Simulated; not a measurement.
# TaSi2As4 monolayer in a perpendicular field, part 2 of 4

Aim: how the TaSi2As4 monolayer screens a field along its normal, and what the field does to its bands. A positive field points along +c.

Plane-wave DFT, r2SCAN-D4, built-in PAW.

So far. Step 2 (Relaxation): The lattice constant a goes from 3.630 to 3.653 Å.

## Step 3: Single point, field 0

A sawtooth potential applies the field, turning back in the middle of the vacuum. With the dipole correction the typed value is the field outside the slab. The induced dipole is small, so the SCF threshold is tight.

The cell differs from the one that the last finished run ended in (c 49.788 → 27.870 Å).

input.yaml

```yaml
crystal:
  lattice:
    - [3.652650717, 0.0, 0.0]
    - [-1.8263253585, 3.163288312, 0.0]
    - [0.0, 0.0, 27.8704672147]
  atoms:
    - { symbol: As, position: [0.0, 0.0, 0.3229224659] }
    - { symbol: Si, position: [0.3333333333, 0.6666666667, 0.3613309838], spin: 0.01 }
    - { symbol: As, position: [0.3333333333, 0.6666666667, 0.4454014227], spin: -0.01 }
    - { symbol: Ta, position: [0.0, 0.0, 0.5], spin: 0.29 }
    - { symbol: As, position: [0.3333333333, 0.6666666667, 0.5545985773], spin: -0.01 }
    - { symbol: Si, position: [0.3333333333, 0.6666666667, 0.6386690162], spin: 0.01 }
    - { symbol: As, position: [0.0, 0.0, 0.6770775341] }
magnetization:
  spin_polarized: true
kpoints:
  mp_grid: { grid: [18, 18, 1] }
  band_path:
    path: [[0, 0, 0], [0.5, 0, 0], [0.33333333, 0.33333333, 0], [0, 0, 0]]
    npoints: 16
hamiltonian:
  xc: r2scan
  dispersion: d4
scf:
  occupations: { method: fermi_dirac, width: 0.05 }
  convergence: { dr2_threshold: 1.0e-10 }
efield:
  axis: 3
  dipole_correction: true
  ramp_position: 0.97
  ramp_width: 0.06
  amplitude: 0
output:
  dos: { projected: true, e_range: [-6, 5] }
  bader: true
  write_potential: true
  write_density: true
  volumetric_format: npy
  elf: true
```

The run is started by

```sh
> dft run input.yaml --threads 4 --pin off --max-ram 12288MiB --backend cpu --events-out ev --progress --plain --runs-dir out
```

Numbers of over 12 decimals in the logs are rounded to 6 here.

The log of the run:

```text
[...]
Crystal: 7 atoms, lattice volume = 322.026 Å³
Basis set: ecut = 500 eV, 8273 PW (Γ), exchange–correlation on 108×108×864 points (64 copies of the dense FFT grid, shifted against one another)
Bands: 49, of which v1, the nominal top of the filled ones, is band 41 counted from 1 (40 counted from 0)
Symmetry: 6 space group operations
k-points: 37 of 324 (time reversal used)
[...]
Starting moments: Σ|m| = 0.33 μB on 5 of 7 sites
[...]
SCF iter   1: F=—  HF=-30676.991058 eV  |F-HF|=—  |Δ(HF+E_count)|=         —  Δρ=1.25e-2 (↑1.25e-2 ↓1.25e-2)  dr2=2.79e0  dr2_τ=1.08e-2  dr2_m=1.70e-3  M=0.202 μB ∫|m|=0.226 μB  β_m=0.99  ethr=3.10e-3  p=0.000 e·Å  D=2.38e-13 V/Å  ΔV_dip=-0.00 eV  dr2_dipole=1.17e-7  V_vac-E_F(+/−)=6.09/6.09 eV  ⟨swp⟩=9.6  Hψ=15652  notcnv=0  defer=1
[...]
efield: sawtooth ramp at fractional position 0.9700 (set: `efield.ramp_position`, or a place that a band, a saddle search or an elastic batch's reference lends), width 0.0600; the density the first Hamiltonian is built on has a dipole p = 0.000 e·Å; the dipole correction subtracts the counter field D = 2.38e-13 V/Å, which shifts the + side's vacuum level by -0.00 eV against the − side's; the planar-averaged density in the ramp window peaks in size at 6.0e-7 e/Å³
[...]
SCF iter   2: F=—  HF=-30679.683444 eV  |F-HF|=—  |Δ(HF+E_count)|=    2.69e0  Δρ=8.54e-3 (↑8.52e-3 ↓8.54e-3)  dr2=1.03e0  dr2_τ=2.10e-3  dr2_m=1.29e-4  M=0.202 μB ∫|m|=0.228 μB  β_m=0.30  ethr=3.10e-3  p=-0.000 e·Å  D=-1.46e-5 V/Å  ΔV_dip=0.00 eV  dr2_dipole=7.85e-9  V_vac-E_F(+/−)=5.73/5.72 eV  ⟨swp⟩=2.0  Hψ=4631  notcnv=0  defer=186  κ⁻¹=1.0e0(r=1)
[...]
SCF iter  19: F=-30682.883128 eV  HF=-30682.883128 eV  |F-HF|=1.96e-10  |Δ(HF+E_count)|=  3.64e-10  Δρ=9.67e-8 (↑9.67e-8 ↓8.42e-8)  dr2=4.36e-11  dr2_τ=2.11e-12  dr2_m=1.41e-11  M=0.588 μB ∫|m|=0.665 μB  ethr=1.00e-12  p=0.000 e·Å  D=2.58e-10 V/Å  ΔV_dip=-0.00 eV  dr2_dipole=1.97e-18  V_vac-E_F(+/−)=5.02/5.02 eV  ⟨swp⟩=11.3  Hψ=15841  notcnv=0
SCF 1 converged in 19 iterations: F = -30682.883128 eV  dr2 = 4.36e-11
[...]
this state was not tested for a lower state beside it, because the mixer in use, unlike msr1, does not test its closes by its own steps (another_mixer; see scf.mixing.algorithm and scf.lower_state_search)
NSCF: frozen V_eff on 49 k-points
efield: sawtooth ramp at fractional position 0.9700 (kept from the solve that this one continues, or follows in the run), width 0.0600; the density the first Hamiltonian is built on has a dipole p = 0.000 e·Å; the dipole correction subtracts the counter field D = 2.58e-10 V/Å, which shifts the + side's vacuum level by -0.00 eV against the − side's; the planar-averaged density in the ramp window peaks in size at 5.0e-7 e/Å³
SCF converged after 19 iterations
Magnetization: 0.5881 μB (40.7941 up, 40.2059 down)
Absolute magnetization: 0.6643 μB (∫|ρ↑−ρ↓|, with the PAW one-centre terms)
[...]
Per-site moments (μB) at R_I (Å): [(0.00377411, 0.975558), (0.010963, 0.966521), (-0.00878948, 0.966521), (0.291936, 1.072724), (-0.00878948, 0.966521), (0.010963, 0.966521), (0.00377411, 0.975558)]
Free energy (F): -30682.883128 eV
[...]
Internal energy: -30682.869434 eV  (E = F + TS)
E sigma→0 (E₀):  -30682.876281 eV
Entropy (-TS):   -0.013694 eV (-1.956 meV/atom)
Fermi energy:    1.728718 eV
Dipole field:    D = -0.000000 V/Å  (p = -0.000000 e·Å, saw-weighted, corrected)
Work function:   Φ+ = 5.0249 eV   Φ− = 5.0249 eV
Levels:          The Fermi level and band energies are counted from a zero that moves with the ramp; work functions are not
[...]
--- Band table (eV; the first three rows and the last of 74) ---
  k-point 0 ↑: bands = [... 37 lower, 0.6584, 1.1230, 1.1230, 1.8434, 4.1480, 4.2245, 4.5741, 4.5741, ... 4 higher]
  k-point 1 ↑: bands = [... 37 lower, 0.5737, 1.0504, 1.0571, 1.8570, 4.3536, 4.3945, 4.6193, 4.6786, ... 4 higher]
  k-point 2 ↑: bands = [... 37 lower, 0.3640, 0.8803, 0.8901, 1.8119, 4.1775, 4.1792, 4.8563, 4.9434, ... 4 higher]
  k-point 36 ↓: bands = [... 37 lower, -1.1228, -0.1218, 0.7086, 2.6501, 3.4993, 3.8253, 3.8424, 4.6375, ... 4 higher]
--- Bader charges: 7 sites ---
  site symbol  charge [e]  shift [e]    m [muB]
     0     As     -0.8899     0.0169     0.0094
     1     Si      1.2444     0.0253     0.0159
     2     As     -1.0860     0.0107     0.0500
     3     Ta      1.4628     0.0047     0.4375
     4     As     -1.0860     0.0107     0.0500
     5     Si      1.2444     0.0253     0.0159
     6     As     -0.8899     0.0169     0.0094
  estimated error of the sums over rays = 9.7e-4 e
```

It took 53 s on 4 threads of AMD EPYC 9R45 (Zen 5), shared host; peak memory 2.4 GiB.

In the SCF lines HF is the Harris–Foulkes energy and dr2 the Hartree energy of the density residual, in eV; the loop may stop once dr2 is under the threshold and the program's other checks hold. Hψ counts applications of the Hamiltonian.

Numbers from this step:

```yaml
energy_at_zero_smearing: -30682.8763 eV
total_moment: 0.5881 μB
site_moments: 0.003774, 0.01096, -0.008789, 0.2919, -0.008789, 0.01096, 0.003774 μB
work_function_upper_face: 5.025 eV
dipole_along_the_normal: -2.19e-9 e·Å
```

Running mean over a fixed 2.7 Å (it still follows the layers) of the planar mean; the ramp of the sawtooth is left out. The electron's electrostatic potential energy less the Fermi level by z:

```tsv
z (Å)	electron's electrostatic potential energy less the Fermi level (eV)
4	5.02
5	5.02
6	4.97
7	4.12
8	1.24
9	-3.87
10	-4.67
11	-3.13
12	-1.46
13	-5.90
14	-7.34
15	-5.38
16	-1.32
17	-3.52
18	-4.85
19	-3.28
20	1.73
21	4.38
22	4.99
23	5.02
24	5.02
```

The density of states has structure finer than the step of the table below, so its rows give means over 0.2 eV, whole bins alone (the curve runs from -6 to 1.99 eV). Peaks (eV: height): total -5.04: 7.17, -4.40: 8.41, -2.36: 7.25, -1.92: 9.51, -1.62: 10.0, -1.45: 8.36, -1.34: 8.10; up -4.43: 4.13, -3.41: 4.22, -2.47: 3.76, -2.36: 3.89, -1.92: 7.97, -1.64: 7.03, -1.34: 4.19; down -5.56: 5.60, -5.23: 4.25, -4.40: 4.54, -1.86: 4.40, -1.56: 4.50, -1.45: 5.44, -1.37: 4.83.

The density of states by energy, zero at the Fermi level; means over each step; values in states/eV a cell:

```tsv
energy (eV)	total	up	down
-5.8	0.600	0.306	0.294
-5.6	1.93	0.757	1.18
-5.4	0.990	0.806	0.183
-5.2	4.40	2.30	2.11
-5.0	4.50	1.99	2.52
-4.8	3.57	1.72	1.85
-4.6	2.59	1.30	1.30
-4.4	5.53	2.80	2.73
-4.2	3.17	1.46	1.71
-4.0	2.20	1.10	1.11
-3.8	4.22	2.06	2.15
-3.6	2.71	1.38	1.33
-3.4	4.30	2.25	2.05
-3.2	3.89	1.86	2.03
-3.0	4.40	2.21	2.19
-2.8	4.64	2.50	2.13
-2.6	4.82	2.31	2.51
-2.4	6.23	3.28	2.95
-2.2	5.79	2.89	2.90
-2.0	4.28	2.35	1.93
-1.8	5.16	2.67	2.49
-1.6	8.10	4.61	3.49
-1.4	6.97	3.05	3.93
-1.2	4.08	1.89	2.19
-1.0	2.18	0.978	1.20
-0.8	1.38	0.614	0.770
-0.6	1.37	1.06	0.308
-0.4	1.64	1.55	0.0842
-0.2	1.50	1.00	0.500
0.0	1.72	0.828	0.890
0.2	2.01	0.471	1.53
0.4	1.09	0.162	0.926
0.6	0.757	7.0e-4	0.757
0.8	0.234	0	0.234
1.0	0.00608	0	0.00608
1.2	0	0	0
1.4	1.01	0.928	0.0814
1.6	2.58	1.60	0.980
1.8	3.47	1.60	1.86
```

Projected DOS per atom over height of the atomic layer and energy from the Fermi level. Layers: As Si As Ta As Si As from below.

Values in states/eV, 22 rows by 7 columns, each cell a mean:
```
0.41 0.57 0.16 0.77 0.16 0.57 0.41
0.15 0.21 0.05 0.35 0.05 0.21 0.15
0.00 0.00 0.00 0.00 0.00 0.00 0.00
0.03 0.02 0.02 0.36 0.02 0.02 0.03
0.04 0.05 0.05 0.92 0.05 0.05 0.04
0.07 0.07 0.09 1.25 0.09 0.07 0.07
0.04 0.05 0.11 1.07 0.11 0.05 0.04
0.07 0.02 0.30 0.58 0.30 0.02 0.07
0.35 0.09 0.74 0.64 0.74 0.09 0.35
1.07 0.25 1.45 1.46 1.45 0.25 1.07
1.01 0.28 0.87 1.00 0.87 0.28 1.01
1.06 0.44 0.76 0.91 0.76 0.44 1.06
1.06 0.45 0.74 0.63 0.74 0.45 1.06
0.75 0.54 0.68 0.49 0.68 0.54 0.75
0.65 0.53 0.55 0.62 0.55 0.53 0.65
0.55 0.47 0.41 0.48 0.41 0.47 0.55
0.41 0.36 0.40 0.45 0.40 0.36 0.41
0.53 0.55 0.78 0.69 0.78 0.55 0.53
0.31 0.35 0.64 0.46 0.64 0.35 0.31
0.54 0.65 0.81 0.51 0.81 0.65 0.54
0.22 0.21 0.21 0.12 0.21 0.21 0.22
0.12 0.11 0.07 0.02 0.07 0.11 0.12
```
Columns: height of the atomic layer (Å) from 9 to 18.9 (not evenly spaced); rows upwards: energy from the Fermi level (eV) from -5.96 to 1.96.

Projected DOS per atom, spin up over height of the atomic layer and energy from the Fermi level. Layers: As Si As Ta As Si As from below.

Values in states/eV, 22 rows by 7 columns, each cell a mean:
```
0.19 0.26 0.08 0.39 0.08 0.26 0.19
0.10 0.14 0.05 0.32 0.05 0.14 0.10
0.00 0.00 0.00 0.00 0.00 0.00 0.00
0.00 0.00 0.00 0.00 0.00 0.00 0.00
0.01 0.00 0.01 0.13 0.01 0.00 0.01
0.04 0.03 0.04 0.55 0.04 0.03 0.04
0.04 0.04 0.09 0.94 0.09 0.04 0.04
0.04 0.02 0.14 0.40 0.14 0.02 0.04
0.16 0.04 0.31 0.33 0.31 0.04 0.16
0.53 0.13 0.68 0.73 0.68 0.13 0.53
0.54 0.14 0.47 0.55 0.47 0.14 0.54
0.49 0.21 0.38 0.49 0.38 0.21 0.49
0.53 0.23 0.36 0.33 0.36 0.23 0.53
0.40 0.27 0.35 0.27 0.35 0.27 0.40
0.31 0.26 0.27 0.31 0.27 0.26 0.31
0.28 0.24 0.20 0.25 0.20 0.24 0.28
0.21 0.18 0.19 0.24 0.19 0.18 0.21
0.27 0.28 0.37 0.35 0.37 0.28 0.27
0.15 0.16 0.30 0.24 0.30 0.16 0.15
0.27 0.32 0.42 0.27 0.42 0.32 0.27
0.12 0.12 0.15 0.10 0.15 0.12 0.12
0.06 0.06 0.04 0.01 0.04 0.06 0.06
```
Columns: height of the atomic layer (Å) from 9 to 18.9 (not evenly spaced); rows upwards: energy from the Fermi level (eV) from -5.96 to 1.96.

Projected DOS per atom, spin down over height of the atomic layer and energy from the Fermi level. Layers: As Si As Ta As Si As from below.

Ten even steps from '0' (0.00 states/eV) to '9' (0.79 states/eV), each cell a mean:
```
2314132
0000000
0000000
0004000
0009000
0008000
0001000
0022200
2053502
6199916
5155515
7245427
6243426
4342434
4333334
3222223
2222222
3354533
2242422
3443443
1100011
0000000
```
Columns: height of the atomic layer (Å) from 9 to 18.9 (not evenly spaced); rows upwards: energy from the Fermi level (eV) from -5.96 to 1.96.

Deep bands are left out, so band numbers here count from the lowest band kept and differ from the log's. The electronic bands at the labelled points (eV, zero at the Fermi level; # counts the bands kept):

```tsv
point	up #9	up #11	up #12	up #13	down #9	down #11	down #12	down #13
Γ	-1.07	-0.61	-0.61	0.11	-1.04	-0.53	-0.53	0.63
halfway	-2.03	-1.46	-1.43	-0.41	-1.99	-1.41	-1.28	0.20
M	-2.17	-1.91	-0.94	-0.68	-2.14	-1.90	-0.63	-0.40
halfway	-2.52	-1.91	-1.36	-0.11	-2.48	-1.82	-1.31	0.31
K	-3.30	-1.88	-1.07	0.49	-3.26	-1.85	-1.02	0.92
halfway	-2.35	-1.62	-1.38	-0.39	-2.32	-1.45	-1.33	0.21
Γ	-1.07	-0.61	-0.61	0.11	-1.04	-0.53	-0.53	0.63
```

Spin density in the ca plane at fractional y = 0.667, with atoms of Si and As within 0.2 Å of it.

Ten even steps from '0' (-0.53 × 1e-2 e/Å³) to '9' (4.79 × 1e-2 e/Å³), each cell a mean:
```
00000001111110011111112497211111111011111100
00000001111110011111112597311111110011111110
00000001111110011111112486211111111011111100
00000001111110111100001354210001111001111100
00000000111110111100000132100001111101111100
00000000111111122210100011001101221111111100
00000000111111123211210000002101221111111100
00000000111111122100100011001001221111111100
00000000111110111100000232100001111101111100
00000001111110111100111365211001111001111100
```
Columns run along c (16.0 Å, from fractional 0.19 to 0.76 of the cell), rows up along a (3.7 Å). Atoms in or near the plane, at fractional coordinates: Si at (0.36, 0.33), As at (0.45, 0.33), As at (0.55, 0.33), Si at (0.64, 0.33).

Electrostatic potential energy in the ca plane at fractional y = 0.667, with atoms of Si and As within 0.2 Å of it. With pseudopotentials it is smooth inside the atoms' cores, unlike the true potential.

Values in eV, 6 rows by 16 columns, each cell a mean:
```
  7   7   7   7   7   7   5  -3   1   5   5   1  -8   1   5   5
  7   7   7   7   7   7   5  -1   1   4   4   1  -6   1   4   4
  7   7   7   7   7   7   6   1 -14  -4  -6  -7   0  -6  -7  -3
  7   7   7   7   7   7   6  -3 -28 -16  -5  -4   0  -5  -4 -14
  7   7   7   7   7   7   6  -1 -27 -13  -7  -7   0  -7  -7 -11
  7   7   7   7   7   7   5   1  -6   0  -2  -4  -1  -3  -3   1
```
Columns run along c (16.0 Å, from fractional 0.06 to 0.63 of the cell; values clipped at the 3rd and 97th percentile), rows up along a (3.7 Å). Atoms in or near the plane, at fractional coordinates: Si at (0.36, 0.33), As at (0.45, 0.33), As at (0.55, 0.33).

ELF in the ca plane at fractional y = 0.667, with atoms of Si and As within 0.2 Å of it. It is the smooth field of the valence electrons, not physical close to the nuclei.

Ten even steps from '0' (0.00) to '9' (0.89), each cell a mean:
```
00000246776666521013442111234421024666677653
00000257776555420001221121122210013555677763
00000136776667531124553111245531124676667642
00000013456788754456786312577764446887654320
00000000124687667766677524676667765687531100
00000000012453359974246523653358973345310000
00000000002433459962225423542258984423310000
00000000013554359874346524653368973456410000
00000001234688667766677523677667766787532100
00000023556788753356776312577754346887655421
```
Columns run along c (16.0 Å, from fractional 0.19 to 0.76 of the cell), rows up along a (3.7 Å). Atoms in or near the plane, at fractional coordinates: Si at (0.36, 0.33), As at (0.45, 0.33), As at (0.55, 0.33), Si at (0.64, 0.33).

The work function of the upper face is 5.02 eV.

## Step 4: Atoms held, field 0.03 V/Å

Changes to input.yaml since step 3:

```diff
@@ -31,6 +31,4 @@
   ramp_width: 0.06
-  amplitude: 0
+  amplitude: 0.03
 output:
-  dos: { projected: true, e_range: [-6, 5] }
-  bader: true
   write_potential: true
@@ -38,2 +36 @@
   volumetric_format: npy
-  elf: true
```

The log of the run:

```text
[...]
Crystal: 7 atoms, lattice volume = 322.026 Å³
Basis set: ecut = 500 eV, 8273 PW (Γ), exchange–correlation on 108×108×864 points (64 copies of the dense FFT grid, shifted against one another)
Bands: 49, of which v1, the nominal top of the filled ones, is band 41 counted from 1 (40 counted from 0)
Symmetry: 6 space group operations
[...]
k-point 0 ↑: bands = [... 37 lower, 0.6586, 1.1230, 1.1230, 1.8434, 4.1472, 4.2252, 4.5739, 4.5739, ... 4 higher]
  k-point 1 ↑: bands = [... 37 lower, 0.5739, 1.0503, 1.0571, 1.8570, 4.3525, 4.3955, 4.6189, 4.6783, ... 4 higher]
  k-point 2 ↑: bands = [... 37 lower, 0.3642, 0.8803, 0.8900, 1.8119, 4.1721, 4.1846, 4.8561, 4.9436, ... 4 higher]
  k-point 36 ↓: bands = [... 37 lower, -1.1229, -0.1219, 0.7087, 2.6500, 3.4992, 3.8253, 3.8423, 4.6375, ... 4 higher]
[key lines of the parts left out:]
SCF converged after 19 iterations
Magnetization: 0.5881 μB (40.7941 up, 40.2059 down)
Free energy (F): -30682.883468 eV
Fermi energy:    1.728685 eV
Dipole field:    D = 0.012759 V/Å  (p = 0.022707 e·Å, saw-weighted, corrected)
```

Elapsed: 41 s, on 4 threads; peak memory 2.4 GiB.

The dipole is 0.0227 e·Å.

## Step 5: Atoms held, field -0.03 V/Å

Changes to input.yaml since step 4:

```diff
@@ -31,3 +31,3 @@
   ramp_width: 0.06
-  amplitude: 0.03
+  amplitude: -0.03
 output:
```

The log of the run:

```text
[...]
Crystal: 7 atoms, lattice volume = 322.026 Å³
Basis set: ecut = 500 eV, 8273 PW (Γ), exchange–correlation on 108×108×864 points (64 copies of the dense FFT grid, shifted against one another)
Bands: 49, of which v1, the nominal top of the filled ones, is band 41 counted from 1 (40 counted from 0)
Symmetry: 6 space group operations
[...]
k-point 0 ↑: bands = [... 37 lower, 0.6586, 1.1230, 1.1230, 1.8434, 4.1472, 4.2252, 4.5739, 4.5739, ... 4 higher]
  k-point 1 ↑: bands = [... 37 lower, 0.5739, 1.0503, 1.0571, 1.8570, 4.3525, 4.3955, 4.6189, 4.6783, ... 4 higher]
  k-point 2 ↑: bands = [... 37 lower, 0.3642, 0.8803, 0.8900, 1.8119, 4.1721, 4.1846, 4.8561, 4.9436, ... 4 higher]
  k-point 36 ↓: bands = [... 37 lower, -1.1229, -0.1219, 0.7087, 2.6500, 3.4992, 3.8253, 3.8423, 4.6375, ... 4 higher]
[key lines of the parts left out:]
SCF converged after 19 iterations
Magnetization: 0.5881 μB (40.7941 up, 40.2059 down)
Free energy (F): -30682.883468 eV
Fermi energy:    1.728686 eV
Dipole field:    D = -0.012759 V/Å  (p = -0.022707 e·Å, saw-weighted, corrected)
```

The job ended after 41 s (4 threads; peak memory 2.4 GiB).

The dipole is -0.0227 e·Å.

## Step 6: Atoms held, field 0.15 V/Å

Changes to input.yaml since step 5:

```diff
@@ -29,5 +29,5 @@
   dipole_correction: true
-  ramp_position: 0.97
-  ramp_width: 0.06
-  amplitude: -0.03
+  ramp_position: 0.9602
+  ramp_width: 0.0797
+  amplitude: 0.15
 output:
```

The log of the run:

```text
[...]
Crystal: 7 atoms, lattice volume = 322.026 Å³
Basis set: ecut = 500 eV, 8273 PW (Γ), exchange–correlation on 108×108×864 points (64 copies of the dense FFT grid, shifted against one another)
Bands: 49, of which v1, the nominal top of the filled ones, is band 41 counted from 1 (40 counted from 0)
Symmetry: 6 space group operations
[...]
k-point 0 ↑: bands = [... 37 lower, 0.6622, 1.1228, 1.1228, 1.8429, 4.1309, 4.2394, 4.5683, 4.5683, ... 4 higher]
  k-point 1 ↑: bands = [... 37 lower, 0.5774, 1.0495, 1.0568, 1.8565, 4.3336, 4.4114, 4.6100, 4.6711, ... 4 higher]
  k-point 2 ↑: bands = [... 37 lower, 0.3672, 0.8799, 0.8890, 1.8114, 4.1459, 4.2079, 4.8512, 4.9464, ... 4 higher]
  k-point 36 ↓: bands = [... 37 lower, -1.1246, -0.1233, 0.7091, 2.6489, 3.4977, 3.8241, 3.8404, 4.6374, ... 4 higher]
[key lines of the parts left out:]
SCF converged after 19 iterations
Magnetization: 0.5878 μB (40.7939 up, 40.2061 down)
Free energy (F): -30682.891643 eV
Fermi energy:    1.727810 eV
Dipole field:    D = 0.063804 V/Å  (p = 0.113547 e·Å, saw-weighted, corrected)
```

The job ended after 41 s (4 threads; peak memory 2.4 GiB; 2.7 min of CPU time).

The dipole is 0.114 e·Å.

## Step 7: Atoms held, field 0.25 V/Å

Changes to input.yaml since step 6:

```diff
@@ -31,3 +31,3 @@
   ramp_width: 0.0797
-  amplitude: 0.15
+  amplitude: 0.25
 output:
```

The log of the run:

```text
[...]
Crystal: 7 atoms, lattice volume = 322.026 Å³
Basis set: ecut = 500 eV, 8273 PW (Γ), exchange–correlation on 108×108×864 points (64 copies of the dense FFT grid, shifted against one another)
Bands: 49, of which v1, the nominal top of the filled ones, is band 41 counted from 1 (40 counted from 0)
Symmetry: 6 space group operations
[...]
k-point 0 ↑: bands = [... 37 lower, 0.6682, 1.1225, 1.1225, 1.8422, 4.1087, 4.2581, 4.5589, 4.5589, ... 4 higher]
  k-point 1 ↑: bands = [... 37 lower, 0.5834, 1.0482, 1.0564, 1.8558, 4.3111, 4.4286, 4.5961, 4.6598, ... 4 higher]
  k-point 2 ↑: bands = [... 37 lower, 0.3724, 0.8793, 0.8872, 1.8106, 4.1227, 4.2261, 4.8429, 4.9510, ... 4 higher]
  k-point 36 ↓: bands = [... 37 lower, -1.1277, -0.1259, 0.7099, 2.6469, 3.4950, 3.8222, 3.8369, 4.6373, ... 4 higher]
[key lines of the parts left out:]
SCF converged after 19 iterations
Magnetization: 0.5872 μB (40.7936 up, 40.2064 down)
Free energy (F): -30682.906784 eV
Fermi energy:    1.726324 eV
Dipole field:    D = 0.106352 V/Å  (p = 0.189268 e·Å, saw-weighted, corrected)
```

It took 42 s on 4 threads; peak memory 2.4 GiB.

The dipole is 0.189 e·Å.

(Continued in part 3 of 4.)

[Logs are printed without paths, hosts, clocks, repeated set-up lines and the standing remarks that a program may print on its own settings, such as how far it seeks lower states.]

[Hosts, paths, dates, database ids (printed as entryN), source tags and the programs' standing remarks are cut or masked in the printed files.]

[Maps of the electrostatic potential energy from the program leave out the sawtooth potential of an applied field or a dipole correction, so their vacuum need not be flat; planar profiles and work functions include it.]
